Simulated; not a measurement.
# A CdSe/CdS heterostructure: alignment and tunnelling, part 4 of 5

Is the second crystal in CdSe/CdS a barrier for electrons, for holes, or both? The lead is CdSe zinc blende(001) and the layer set into it CdS zinc blende(001), on a common net of side 4.2 Å (-4.2 % and +0.0 % against typed lattice constants near PBE's). Layer spacings come from each crystal relaxed along the normal on that net, and the joins take bond lengths estimated from both crystals. The first steps treat the bulk crystals alone. PBEsol has lattice constants of its own, so the true strain differs. A measured valence offset exists (0.42 eV, CdSe higher) and is compared at the end.

PBEsol DFT, plane waves, PAW files (the session's first sound run).

So far. Step 9 (T(E) of the stack, stack CdSe 12 / CdS 8, barrier …): At the listed wavevectors the lead's channels close after -0.22 eV and open again at +0.28 eV (grid energies). At +0.48 eV, 0.2 eV over the upper of these grid energies, the mean transmission is 0.97, and at -0.42 eV it is 0.37. In the worse lead the potential repeats within 1.8 meV, which the program lets pass. Step 11 (Band offsets): The valence offset is -0.41 eV.

## (13) Relaxing the interfaces

This step: PBEsol DFT, plane waves, PAW files.

The stack is relaxed at a fixed cell, since the spacings at the joins were only estimated. The total length stays as laid. The atoms in the middle of the lead are held.

Contents of input.yaml:

```yaml
crystal:
  lattice:
    - [4.2, 0.0, 0.0]
    - [0.0, 4.2, 0.0]
    - [0.0, 0.0, 30.1314334727]
  atoms:
    - { symbol: Se, position: [0.5, 0.0, 0.0] }
    - { symbol: Cd, position: [0.5, 0.5, 0.0521127977] }
    - { symbol: Se, position: [0.0, 0.5, 0.1042255955] }
    - { symbol: Cd, position: [0.0, 0.0, 0.1563383932] }
    - { symbol: Se, position: [0.5, 0.0, 0.2084511909] }
    - { symbol: Cd, position: [0.5, 0.5, 0.2605639886] }
    - { symbol: Se, position: [0.0, 0.5, 0.3126767864] }
    - { symbol: Cd, position: [0.0, 0.0, 0.3647895841] }
    - { symbol: Se, position: [0.5, 0.0, 0.4169023818] }
    - { symbol: Cd, position: [0.5, 0.5, 0.4690151796] }
    - { symbol: Se, position: [0.0, 0.5, 0.5211279773] }
    - { symbol: Cd, position: [0.0, 0.0, 0.573240775] }
    - { symbol: S, position: [0.5, 0.0, 0.6183361228] }
    - { symbol: Cd, position: [0.5, 0.5, 0.6651865379] }
    - { symbol: S, position: [0.0, 0.5, 0.7120369531] }
    - { symbol: Cd, position: [0.0, 0.0, 0.7588873683] }
    - { symbol: S, position: [0.5, 0.0, 0.8057377835] }
    - { symbol: Cd, position: [0.5, 0.5, 0.8525881986] }
    - { symbol: S, position: [0.0, 0.5, 0.8994386138] }
    - { symbol: Cd, position: [0.0, 0.0, 0.946289029] }
kpoints:
  mp_grid: { grid: [6, 6, 1] }
scf:
  occupations: { method: fixed }
  max_iter: 120
hamiltonian:
  xc: pbesol
output:
  eigenvalues: false
  forces: true
relax:
  f_tol: 0.03
  max_steps: 40
  constraints: [{ sites: [2, 3, 4, 5, 6, 7, 8, 9] }]
```

Command:

```console
$ dft run input.yaml --threads 4 --pin off --max-ram 16384MiB --backend cpu --events-out ev --progress --plain --runs-dir out
```

Numbers of over 12 decimals in the logs are rounded to 6 here.

Output:

```text
settings of this run that can trade accuracy for cost: output.eigenvalues: false. Do not mix this run's numbers with those of runs without the same settings; the input reference describes each key
[...]
Crystal: 20 atoms, lattice volume = 531.518 Å³
Basis set: ecut = 420 eV, 10273 PW (Γ), exchange–correlation on 60×60×432 points (8 copies of the dense FFT grid, shifted against one another)
Bands: 192, of which v1, the nominal top of the filled ones, is band 160 counted from 1 (159 counted from 0)
Symmetry: 4 space group operations
[...]
k-points: 16 of 36
[...]
SCF iter   1: F=—  HF=-117937.282978 eV  |F-HF|=—  |Δ(HF+E_count)|=         —  Δρ=4.72e-3  dr2=1.68e-1  ethr=1.77e-3  ⟨swp⟩=4.9  Hψ=8615  notcnv=0  defer=462
[...]
SCF iter   6: F=-117937.239672 eV  HF=-117937.239665 eV  |F-HF|=7.83e-6  |Δ(HF+E_count)|=   4.38e-5  Δρ=3.11e-5  dr2=5.55e-6  ethr=7.03e-9  ⟨swp⟩=4.0  Hψ=10122  notcnv=0
SCF 1 converged in 6 iterations: F = -117937.239672 eV  dr2 = 5.55e-6
[...]
relax step   1: F+E_penalty+E_count = -117937.23967239 eV  Δ(F+E_penalty+E_count) = +0.000e0 eV  max|allowed force component| = 2.360e-1 eV/Å  Δτ_max = 0.0000 Å  (6 SCF iters, dr2 threshold 2.25e-5 eV, accepted)
[...]
SCF iter   6: F=-117937.250475 eV  HF=-117937.250475 eV  |F-HF|=2.51e-7  |Δ(HF+E_count)|=   1.00e-6  Δρ=8.78e-6  dr2=7.66e-7  ethr=1.09e-9  ⟨swp⟩=4.0  Hψ=8641  notcnv=0
SCF 2 converged in 6 iterations: F = -117937.250475 eV  dr2 = 7.66e-7
[...]
relax step   2: F+E_penalty+E_count = -117937.25047463 eV  Δ(F+E_penalty+E_count) = -1.080e-2 eV  max|allowed force component| = 1.337e-1 eV/Å  Δτ_max = 0.0690 Å  (6 SCF iters, dr2 threshold 3.48e-6 eV, accepted)
SCF iter   1: F=—  HF=-117937.252856 eV  |F-HF|=—  |Δ(HF+E_count)|=         —  Δρ=6.15e-4  dr2=1.54e-3  ethr=2.36e-6  ⟨swp⟩=4.8  Hψ=6538  notcnv=0  defer=480
[...]
SCF iter   5: F=-117937.252627 eV  HF=-117937.252627 eV  |F-HF|=1.79e-8  |Δ(HF+E_count)|=   2.46e-8  Δρ=5.19e-6  dr2=2.28e-7  ethr=3.49e-10  ⟨swp⟩=3.9  Hψ=9512  notcnv=0
SCF 3 converged in 5 iterations: F = -117937.252627 eV  dr2 = 2.28e-7
[...]
relax step   3: F+E_penalty+E_count = -117937.25262657 eV  Δ(F+E_penalty+E_count) = -2.152e-3 eV  max|allowed force component| = 3.779e-3 eV/Å  Δτ_max = 0.0147 Å  (5 SCF iters, dr2 threshold 1.12e-6 eV, accepted)
[...]
SCF iter   3: F=-117937.252627 eV  HF=-117937.252627 eV  |F-HF|=1.17e-8  |Δ(HF+E_count)|=   4.03e-8  Δρ=1.47e-6  dr2=2.71e-8  ethr=2.85e-11  ⟨swp⟩=2.0  Hψ=8236  notcnv=0
SCF 4 converged in 3 iterations: F = -117937.252627 eV  dr2 = 2.71e-8
relax step   4: F+E_penalty+E_count = -117937.25262665 eV  Δ(F+E_penalty+E_count) = -8.308e-8 eV  max|allowed force component| = 3.793e-3 eV/Å  Δτ_max = 0.0000 Å  (3 SCF iters, accepted)
SCF converged after 3 iterations
Free energy (F): -117937.252627 eV
[...]
Internal energy: -117937.252627 eV  (E = F + TS)
E sigma→0 (E₀):  -117937.252627 eV
Fermi energy:    7.382648 eV
[...]
--- Forces (eV/Å), atoms counted from 1 ---
  atom   1  Se     0.00000000     0.00000000    -0.00048284
  atom   2  Cd     0.00000000     0.00000000    -0.00050038
  atom   3  Se     0.00000000     0.00000000     0.00614651
  atom   4  Cd     0.00000000     0.00000000     0.00114034
  atom   5  Se     0.00000000     0.00000000    -0.00076941
  atom   6  Cd     0.00000000     0.00000000     0.00071318
  atom   7  Se     0.00000000     0.00000000    -0.00065380
  atom   8  Cd     0.00000000     0.00000000     0.00069706
  atom   9  Se     0.00000000     0.00000000    -0.00187132
  atom  10  Cd     0.00000000     0.00000000    -0.00287342
  atom  11  Se     0.00000000     0.00000000     0.00116202
  atom  12  Cd     0.00000000     0.00000000    -0.00304363
  atom  13  S      0.00000000     0.00000000     0.00298023
  atom  14  Cd     0.00000000     0.00000000    -0.00326405
  atom  15  S      0.00000000     0.00000000     0.00379321
  atom  16  Cd     0.00000000     0.00000000    -0.00348188
  atom  17  S      0.00000000     0.00000000     0.00170729
  atom  18  Cd     0.00000000     0.00000000    -0.00260232
  atom  19  S      0.00000000     0.00000000     0.00242289
  atom  20  Cd     0.00000000     0.00000000    -0.00118598
  max |Σ_I F_I| component: 3.37e-5 eV/Å
--- Relaxed structure (4 steps of the walk, 4 accepted, 0 SCFs on fresh bases) ---
  F+E_penalty+E_count = -117937.25262665 eV   max|allowed force component| = 3.793e-3 eV/Å
  atoms:
    - { symbol: Se, position: [0.5, 0.0, 0.00016462] }
    - { symbol: Cd, position: [0.5, 0.5, 0.052157] }
    - { symbol: Se, position: [0.0, 0.5, 0.1042255955] }
    - { symbol: Cd, position: [0.0, 0.0, 0.1563383932] }
    - { symbol: Se, position: [0.5, 0.0, 0.208451] }
    - { symbol: Cd, position: [0.5, 0.5, 0.2605639886] }
    - { symbol: Se, position: [0.0, 0.5, 0.3126767864] }
    - { symbol: Cd, position: [0.0, 0.0, 0.3647895841] }
    - { symbol: Se, position: [0.5, 0.0, 0.416902] }
    - { symbol: Cd, position: [0.5, 0.5, 0.469015] }
    - { symbol: Se, position: [0.0, 0.5, 0.521011] }
    - { symbol: Cd, position: [0.0, 0.0, 0.573035] }
    - { symbol: S, position: [0.5, 0.0, 0.620005] }
    - { symbol: Cd, position: [0.5, 0.5, 0.666940] }
    - { symbol: S, position: [0.0, 0.5, 0.713752] }
    - { symbol: Cd, position: [0.0, 0.0, 0.760615] }
    - { symbol: S, position: [0.5, 0.0, 0.807439] }
    - { symbol: Cd, position: [0.5, 0.5, 0.854280] }
    - { symbol: S, position: [0.0, 0.5, 0.901175] }
    - { symbol: Cd, position: [0.0, 0.0, 0.948168] }
[...]
```

Elapsed: 100 s, on 4 threads of Arm Neoverse V2, shared host; peak memory 2.6 GiB.

The steps of the relaxation:

| step | energy less that of the first step (eV) | largest force component (eV/Å) |
| --- | --- | --- |
| 1 | 0.0000 | 0.2360 |
| 2 | -0.0108 | 0.1337 |
| 3 | -0.0130 | 0.0038 |
| 4 | -0.0130 | 0.0038 |

The run keeps the 4 symmetry operations that it works with, so distortions that break them were not tested.

The atoms that moved most (Å):

| atom | dx | dy | dz | length |
| --- | --- | --- | --- | --- |
| Cd20 | 0.000 | 0.000 | 0.057 | 0.057 |
| Cd14 | 0.000 | 0.000 | 0.053 | 0.053 |
| S19 | 0.000 | 0.000 | 0.052 | 0.052 |
| Cd16 | 0.000 | 0.000 | 0.052 | 0.052 |
| S15 | 0.000 | 0.000 | 0.052 | 0.052 |
| S17 | 0.000 | 0.000 | 0.051 | 0.051 |
| Cd18 | 0.000 | 0.000 | 0.051 | 0.051 |
| S13 | 0.000 | 0.000 | 0.050 | 0.050 |

Numbers from this step:

| Quantity | Value |
| --- | --- |
| free energy | -117937.2526 eV |
| Fermi energy | 7.383 eV |

The largest force component on a free atom ends at 0.0038 eV/Å.

## (14) T(E) with relaxed joins, stack CdSe 12 / CdS 8, barrier thickness 11.5 Å

This step: PBEsol DFT, plane waves, PAW files; ballistic transmission by layer matching, the first crystal as both leads.

T(E) again on the relaxed positions.

Contents of input.yaml:

```yaml
crystal:
  lattice:
    - [4.2, 0.0, 0.0]
    - [0.0, 4.2, 0.0]
    - [0.0, 0.0, 30.1314334727]
  atoms:
    - { symbol: Se, position: [0.5, 0.0, 0.0001646198] }
    - { symbol: Cd, position: [0.5, 0.5, 0.0521573691] }
    - { symbol: Se, position: [0.0, 0.5, 0.1042255955] }
    - { symbol: Cd, position: [0.0, 0.0, 0.1563383932] }
    - { symbol: Se, position: [0.5, 0.0, 0.2084511909] }
    - { symbol: Cd, position: [0.5, 0.5, 0.2605639886] }
    - { symbol: Se, position: [0.0, 0.5, 0.3126767864] }
    - { symbol: Cd, position: [0.0, 0.0, 0.3647895841] }
    - { symbol: Se, position: [0.5, 0.0, 0.4169023818] }
    - { symbol: Cd, position: [0.5, 0.5, 0.4690151796] }
    - { symbol: Se, position: [0.0, 0.5, 0.5210114369] }
    - { symbol: Cd, position: [0.0, 0.0, 0.5730354072] }
    - { symbol: S, position: [0.5, 0.0, 0.6200045955] }
    - { symbol: Cd, position: [0.5, 0.5, 0.6669396114] }
    - { symbol: S, position: [0.0, 0.5, 0.7137522313] }
    - { symbol: Cd, position: [0.0, 0.0, 0.7606152577] }
    - { symbol: S, position: [0.5, 0.0, 0.8074390558] }
    - { symbol: Cd, position: [0.5, 0.5, 0.8542804395] }
    - { symbol: S, position: [0.0, 0.5, 0.9011748057] }
    - { symbol: Cd, position: [0.0, 0.0, 0.948167753] }
kpoints:
  mp_grid: { grid: [6, 6, 1] }
scf:
  occupations: { method: fermi_dirac, width: 0.02585 }
  max_iter: 120
hamiltonian:
  xc: pbesol
output:
  eigenvalues: true
  transmission:
    leads: [[5, 7]]
    kpoints: [[0.0, 0.0]]
    e_range: [-1.72, 2.18]
    de: 0.05
  write_potential: true
  write_density: true
  volumetric_format: npy
checkpoint:
  write: relaxed.run
  compress: false
  write_wavefunctions: false
```

Output:

```text
[...]
Crystal: 20 atoms, lattice volume = 531.518 Å³
Basis set: ecut = 420 eV, 10273 PW (Γ)
Bands: 192, of which v1, the nominal top of the filled ones, is band 160 counted from 1 (159 counted from 0)
Symmetry: 4 space group operations
[...]
k-points: 16 of 36
[...]
SCF iter   1: F=—  HF=-117937.296071 eV  |F-HF|=—  |Δ(HF+E_count)|=         —  Δρ=4.70e-3  dr2=1.62e-1  ethr=1.77e-3  ⟨swp⟩=5.9  Hψ=10673  notcnv=0  defer=31
[...]
SCF iter   8: F=-117937.252825 eV  HF=-117937.252825 eV  |F-HF|=3.16e-8  |Δ(HF+E_count)|=   6.60e-7  Δρ=2.15e-6  dr2=2.51e-8  ethr=3.13e-11  ⟨swp⟩=8.8  Hψ=11534  notcnv=0
SCF 1 converged in 8 iterations: F = -117937.252825 eV  dr2 = 2.51e-8
[...]
transmission: 4 of 38 steps passed
transmission: 12 of 38 steps passed
[...]
transmission: 38 of 38 steps passed
SCF converged after 8 iterations
Free energy (F): -117937.252825 eV
[...]
Internal energy: -117937.252824 eV  (E = F + TS)
E sigma→0 (E₀):  -117937.252825 eV
Entropy (-TS):   -0.000001 eV (-0.000 meV/atom)
Fermi energy:    7.675770 eV
[...]
--- Band table (eV; the first three rows and the last of 16) ---
  k-point 0: bands = [... 156 lower, 7.1514, 7.2088, 7.3825, 7.3827, 7.9463, 8.9148, 8.9437, 10.1143, ... 28 higher]
  k-point 1: bands = [... 156 lower, 7.0115, 7.0382, 7.1228, 7.3231, 9.0684, 9.3139, 9.3244, 10.1346, ... 28 higher]
  k-point 2: bands = [... 156 lower, 6.6297, 6.8328, 6.9983, 7.1152, 9.8146, 9.8271, 9.9460, 9.9513, ... 28 higher]
  k-point 15: bands = [... 156 lower, 5.3312, 5.3354, 5.4032, 5.4035, 10.3699, 10.3706, 10.8217, 10.8219, ... 28 higher]
--- Transmission ---
  basis      : 149 plane waves across, 38 finite elements along
  points     : 1, as listed
[...]
crystal 0  : Se1Cd1, at the sites [5, 7], period 3.1405 Å, over 20.41 Å; its Hamiltonian steps by up to 6.1 meV
[...]
channels       : 0.000000e0 a spin
[...]
slowest decay  : 0.0478 /Å at (0.0000, 0.0000)
  junction   : crystal 0 to crystal 0, 7.94 to 34.93 Å
    transmission   : 0.000000e0 a spin
[...]
```

Wall time 51 s (4 threads); peak memory 2.7 GiB; 3.3 min of CPU time.

Numbers from this step:

| Property | Result |
| --- | --- |
| free energy | -117937.2528 eV |
| Fermi energy | 7.676 eV |
| potential step in the lower lead | 6.1 meV |

One spin. Table of transmission, mean over the listed wavevectors by energy, zero at the Fermi level:

| energy (eV) | transmission, mean over the listed wavevectors |
| --- | --- |
| -1.72 | 2.98 |
| -1.57 | 2.67 |
| -1.47 | 2.50 |
| -1.32 | 2.45 |
| -1.17 | 2.68 |
| -1.07 | 2.93 |
| -1.02 | 2.98 |
| -0.92 | 2.65 |
| -0.77 | 1.65 |
| -0.62 | 1.16 |
| -0.52 | 0.991 |
| -0.37 | 0.0319 |
| -0.22 | 0 |
| -0.12 | 0 |
| -0.02 | 0 |
| 0.03 | 0 |
| 0.18 | 0 |
| 0.28 | 0.791 |
| 0.43 | 0.906 |
| 0.58 | 0.938 |
| 0.68 | 0.952 |
| 0.83 | 0.968 |
| 0.98 | 0.981 |
| 1.08 | 0.987 |
| 1.23 | 0.994 |
| 1.38 | 0.998 |
| 1.53 | 1.000 |
| 1.63 | 1.000 |
| 1.78 | 1.000 |
| 1.93 | 0.999 |
| 2.03 | 0.999 |
| 2.18 | 0.999 |

At the listed wavevectors the lead's channels close after -0.27 eV and open again at +0.23 eV (grid energies). At +0.43 eV, 0.2 eV over the upper of these grid energies, the mean transmission is 0.91, and at -0.47 eV it is 0.88. In the worse lead the potential repeats within 6.1 meV, which the program lets pass.

## (15) Band offsets on the relaxed joins

This step: Band offsets by the line-up of averaged potentials, PBEsol DFT, plane waves, PAW files.

The spacings at the joins set the interface dipole, so the alignment is repeated on the relaxed stack.

Contents of align.yaml:

```yaml
offset:
  left: { bulk: { run: CdSe.run }, window: [5.425, 11.636], period: 3.1405 }
  right: { bulk: { run: CdS.run }, window: [21.759, 25.592], period: 2.8233 }
  interface: { run: relaxed.run, axis: 3 }
```

Command:

```console
$ dft align-bands align.yaml -- --threads 4 --pin off
```

Output:

```text
valence offset -0.322 eV, conduction offset +0.141 eV (right less left)
[...]
line-up -0.7525 eV
```

Elapsed: 0.07 s, on 4 threads.

Numbers from this step:

```
valence-band offset                            : -0.3217 eV
conduction-band offset                         : 0.1412 eV
line-up of the mean potentials                 : -0.7525 eV
climb of the potential across the left window  : 0.002026 eV
climb of the potential across the right window : 0.001459 eV
```

The valence offset is -0.32 eV. Inside the windows the averaged potential varies by 0.0031 eV at most, within the program's limit of 0.03 eV. By hand: the valence edge lies +0.843 eV from the mean potential in the first crystal and +1.274 eV in the second, and the means differ by -0.752 eV across the join, so the offset is (+1.274) − (+0.843) + (-0.752) = -0.322 eV.

[end of part 4 of 5]

[Logs are printed without paths, hosts, clocks, repeated set-up lines and the standing remarks that a program may print on its own settings, such as how far it seeks lower states.]

[Hosts, paths, dates, database ids (printed as entryN), source tags and the programs' standing remarks are cut or masked in the printed files.]
